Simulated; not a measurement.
# Band line-up and gap of a Ga₂O₂/AsN bilayer from the levels of its free sheets

A stack of two semiconducting sheets can separate the electrons and holes made by light if its lowest conduction edge lies in one sheet and its highest valence edge in the other. Anderson's rule predicts this from calculations on the single sheets, before anyone computes the stack.

The case here is Ga₂O₂ (sheet a, below) under buckled honeycomb AsN (sheet b, above), in AA' stacking. It is a hypothetical bilayer: the cells were built from a structure type and relaxed, and not every layer is known as a free sheet. A student was asked how the edges line up, what gap follows, and how much the interface dipole improves it.

| quantity | symbol | value | unit | origin |
| --- | --- | --- | --- | --- |
| vacuum level on the top face of the free Ga₂O₂ monolayer, above its Fermi level | W_a | 6.034 | eV | computed [1] |
| its valence edge against the Fermi level | E(v,a) | −0.9613 | eV | computed [1] |
| its conduction edge against the Fermi level | E(c,a) | 0.7427 | eV | computed [1] |
| vacuum level on the bottom face of the free honeycomb AsN monolayer, above its Fermi level | W_b | 6.570 | eV | computed [1] |
| its valence edge against the Fermi level | E(v,b) | −1.033 | eV | computed [1] |
| its conduction edge against the Fermi level | E(c,b) | 0.9908 | eV | computed [1] |
| vacuum level above less vacuum level below, the stack | Δ_s | −1.839 | eV | computed [2] |
| vacuum level above less vacuum level below, the free Ga₂O₂ sheet | Δ_a | 0 | eV | computed [1] |
| vacuum level above less vacuum level below, the free honeycomb AsN sheet | Δ_b | −1.868 | eV | computed [1] |
| smallest direct gap of the stack on the band path (the reference below is the smallest gap of any kind) | E_g^dir | 1.792 | eV | computed [2] |
| share of the upper sheet in the states just inside the stack's valence edge, from the broadened local density of states | w_v | 0.24 | – | computed [2] |
| share of the upper sheet in the states just inside the stack's conduction edge, from the broadened local density of states | w_c | 0.99 | – | computed [2] |
| lattice constant of free Ga₂O₂ | a_a | 3.083 | Å | computed [1] |
| lattice constant of free honeycomb AsN | a_b | 2.952 | Å | computed [1] |
| common lattice constant of the stack | a_s | 3.030 | Å | computed [2] |

[1] Computed: unnamed code, plane-wave DFT, PBE-D3(BJ), built-in PAW.

[2] Computed: unnamed code, plane-wave DFT, PBE-D4, built-in PAW.

## Student's solution (contains a mistake)

In equilibrium the two sheets share one Fermi level. The edges are given against the Fermi level, so I can subtract them directly:

ΔE_v = E_v,b − E_v,a = −1.033 − (−0.9613) = −0.0717 eV

ΔE_c = E_c,b − E_c,a = 0.9908 − 0.7427 = 0.2481 eV

Both the highest valence edge and the lowest conduction edge belong to Ga₂O₂. The gap of the stack is therefore that of Ga₂O₂:

E_g = 0.7427 − (−0.9613) = 1.704 eV

No charge is separated, and the dipole between the sheets does not matter.

## Tutor's comment: the Fermi level of an undoped sheet is not a reference

The first sentence is true, but the subtraction does not follow from it. An undoped sheet has no states in its gap, so the Fermi level can move there without moving any charge. The stack can have one Fermi level without the two earlier ones having coincided.

In the calculation, the occupation rule puts the level somewhere in the gap. The smearing width was 0.05 eV for Ga₂O₂ and 0.02585 eV for AsN. Another choice could change the student's offsets, though neither surface had changed.

Two things could have raised suspicion. The solution never uses W_a or W_b, although Anderson's rule is a rule about vacuum levels. It also puts the conduction edge in Ga₂O₂, whereas the states at that edge of the stack have a share w_c = 0.99 in AsN.

## The vacuum between the sheets is the common level

A neutral periodic sheet has no electric field far outside it, even if it carries a dipole; the dipole only makes the vacuum levels on its two sides differ. Two distant sheets therefore share the vacuum level E_vac of the space between them. Each edge is tied to it through the facing surface:

I = E_vac − E_v = W − E_v

χ = E_vac − E_c = W − E_c

The Fermi level enters both terms on the right and cancels. The choice of face matters for AsN, whose vacuum level is 1.868 eV lower above than below. The lower face is the right one here.

Anderson's rule keeps I and χ unchanged on contact. This assumes that the bands stay rigid, that no charge shifts, and that the sheets' orbitals do not mix. Then:

ΔE_v = I_a − I_b

ΔE_c = χ_a − χ_b

E_g^A = min(I) − max(χ)

## The edges and the gap, reworked

For Ga₂O₂:

I_a = 6.034 − (−0.9613) = 6.995 eV

χ_a = 6.034 − 0.7427 = 5.291 eV

For AsN:

I_b = 6.570 − (−1.033) = 7.603 eV

χ_b = 6.570 − 0.9908 = 5.579 eV

The offsets of the upper sheet against the lower are:

ΔE_v = 6.995 − 7.603 = −0.608 eV

ΔE_c = 5.291 − 5.579 = −0.288 eV

Both edges of AsN lie below those of Ga₂O₂. The line-up is staggered (type II), with holes in Ga₂O₂ and electrons in AsN:

E_g^A = I_a − χ_b = 6.995 − 5.579 = 1.42 eV

## The dipole step

If charge shifts on contact, it adds a step δ between the sheets. The vacuum step across the stack is then Δ_s = Δ_a + δ + Δ_b, so

δ = Δ_s − Δ_a − Δ_b = −1.839 − 0 − (−1.868) = 0.0290 eV

This raises all levels of the upper sheet. The conduction edge is in that sheet and the valence edge is not, so the gap grows by δ:

E_g^(A+δ) = 6.995 − 5.579 + 0.0290 = 1.45 eV

| quantity | by hand | reference | unit | hand value less reference |
| --- | --- | --- | --- | --- |
| gap of the stack, Anderson's rule; reference: bands of the relaxed bilayer | 1.42 | 1.50 (a) | eV | −0.080 |
| gap of the stack, rule plus dipole step; same reference | 1.45 | 1.50 (a) | eV | −0.050 |

(a) Full calculation, as in [2].

## What the small miss hides

The reference is the computed band structure of the relaxed bilayer. The rule falls short of it by 0.080 eV, and the dipole step reduces the miss to 0.050 eV, a gain of roughly a third.

That gain cannot be credited to charge shifting on contact. The stack has a lattice constant of 3.030 Å, so AsN is stretched by between 2 and 3 per cent and Ga₂O₂ is compressed by a little under 2 per cent. The step across a polar sheet is proportional to its dipole per area. With the dipole per cell held fixed, the stretch alone weakens the step of AsN by about 5 per cent, or roughly 0.1 eV. The formula for δ would count this as an interface dipole. Since it exceeds δ itself, even the sign of the true contact dipole is open.

Two other effects act against the observed miss:

- **Mixing of the sheets.** The states at the valence edge have a share w_v = 0.24 in AsN. Mixing with the lower-lying valence states of AsN pushes this edge up and narrows the gap.
- **A change of valley.** The valence edge is at K in free Ga₂O₂, but between K and Γ in the stack. The state that has taken over lies above the one at K, which also narrows the gap.

Yet the reference gap is wider than the estimate. Other shifts must therefore outweigh these two, and the small miss is what remains after cancellation. Strain is the likeliest source: band edges commonly move by tens of meV or more per cent, enough for a shift of 0.1 eV. The full calculation shows where the widening arises: measured from the vacuum outside Ga₂O₂, the valence edge lies about 0.1 eV deeper in the stack than in the free sheet. That strain causes this is inferred, not shown. Repeating the free-sheet calculations at 3.030 Å would test it and would also give a cleaner δ.

## Using the line-up in a design

A designer of a photodetector would first use the offsets, to decide which sheet collects which carrier. For the electrons the margin is slim: in the full calculation, the lowest conduction state at Γ, where free Ga₂O₂ has its edge, lies only about 0.2 eV above the conduction edge of the stack. An error of about 0.1 eV in the relative position of the two would still leave a few times the room-temperature thermal energy. By the rule, the valence offset tolerates about 0.5 eV on the same terms, but the mixing means that a hole is not confined to Ga₂O₂.

The semilocal functional makes gaps too small, in estimate and reference alike. Its errors in the two sheets need not cancel and can reach some tenths of an eV, so the electron assignment should be checked with a better method before a device relies on it.

The gap itself is not fit for choosing a light source. That use bears an error of about 0.1 eV, while a semilocal gap may be too small by half an eV or more. The gap is also indirect, with its conduction edge at M; the smallest direct gap on the computed band path is 1.792 eV, so strong absorption should not be expected at the gap itself.

Wall times in the study that this comes from, which may hold more runs than are used here (cutoff 420 eV), on shared hosts:

| run | level | formula | atoms | k-mesh | hardware | runs | wall time |
| --- | --- | --- | --- | --- | --- | --- | --- |
| SCF, bands and DOS | PBE-D4 | Ga2AsNO2 | 6 | 18×18×1 | 2 threads of Arm Neoverse V1 | 1 | 55 s |
| SCF, bands and DOS | PBE-D3(BJ) | GaO | 4 | 18×18×1 | 4 threads of Intel Xeon Platinum 8488C (Sapphire Rapids) | 1 | 11 s |
| relaxation of atoms | PBE-D3(BJ) | GaO | 4 | 12×12×1 | 4 threads of Intel Xeon Platinum 8488C (Sapphire Rapids) | 2 | 5.1 to 5.2 s each |
| SCF, bands and DOS | PBE-D3(BJ) | AsN | 2 | 18×18×1 | 2 threads of AMD EPYC 9R45 (Zen 5) | 1 | 2.4 s |
